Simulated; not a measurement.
Entries from a set of simulations; values are calculated unless marked as measured.

**Gaps and forces of random alloy of the polar orthorhombic (Pca2_1) HfO2 with Si on Hf sites line, x = 0.1562 (96 atoms) up the ladder of functionals**

The cell holds 96 atoms: 27 Hf, 5 Si and 64 O. Its edges and angles: a = 10.425 Å, b = 9.990 Å, c = 10.049 Å, α = 90.0°, β = 90.0°, γ = 90.0°. It derives from HfO2 (polar orthorhombic (Pca2_1) HfO2 with Si on Hf sites) and SiO2, repeated 2×2×2. polar orthorhombic (Pca2_1) HfO2 with Si on Hf sites: 96 atoms, 5 of 32 Hf sites given to Si at random, cell and internal coordinates interpolated linearly between the end members (Vegard's rule); not relaxed, displaced by a Gaussian of 0.02 A. Lattice constants are starting values near those of PBE.

| Quantity | Value |
| --- | --- |
| method | Kohn-Sham DFT, PBE, PAW (set soft_2), plane waves (and 4 further levels or steps) |
| program | unnamed code |
| settings of one run | cutoff 420 eV, 1×1×1 k-mesh, Gaussian occupations, smearing width 0.05 eV, threads 4, repeats 1×1×1, PAW set soft 2 |
| cost | 5 runs, 7 min in all on 4 threads of INTEL XEON PLATINUM 8581C at 2.30GHz (Emerald Rapids), shared host (the runs of this entry) |
| notes | One k-point samples the zone, so gaps and level spacings can miss the band edges. The geometry was built by rule, was displaced at random and isn’t relaxed at this level: its force components are 0.89 eV/Å r.m.s. The host structure and its lattice constant were typed by rule, without a check against the phase diagram. Only the Γ point is sampled, in a cell whose shortest periodic width is 10 Å. The levels lack spin–orbit coupling, which is large for the heavy elements here. |
| free energy per atom | -4834.4644 eV/atom |
| density | 9.494 g/cm³ |
| pressure | 3.846 GPa |
| r.m.s. force component | 0.8869 eV/Å |
| spacing of highest filled and lowest empty level | 2.234 eV |
| wall time of the 5 DFT runs | 7 min |

In order of size, the gap is 2.16 eV (LDA), 2.21 eV (PBEsol), 2.23 eV (PBE), 2.78 eV (r2SCAN) and 3.71 eV (HSE06). Among the changes of functional, dispersion, potentials or spin set against this reference, functional HSE06 moves the forces most, by 102 meV/Å r.m.s. (12 %).

[Hosts, paths, dates, database ids (printed as entryN), source tags and the programs' standing remarks are cut or masked in the printed files.]
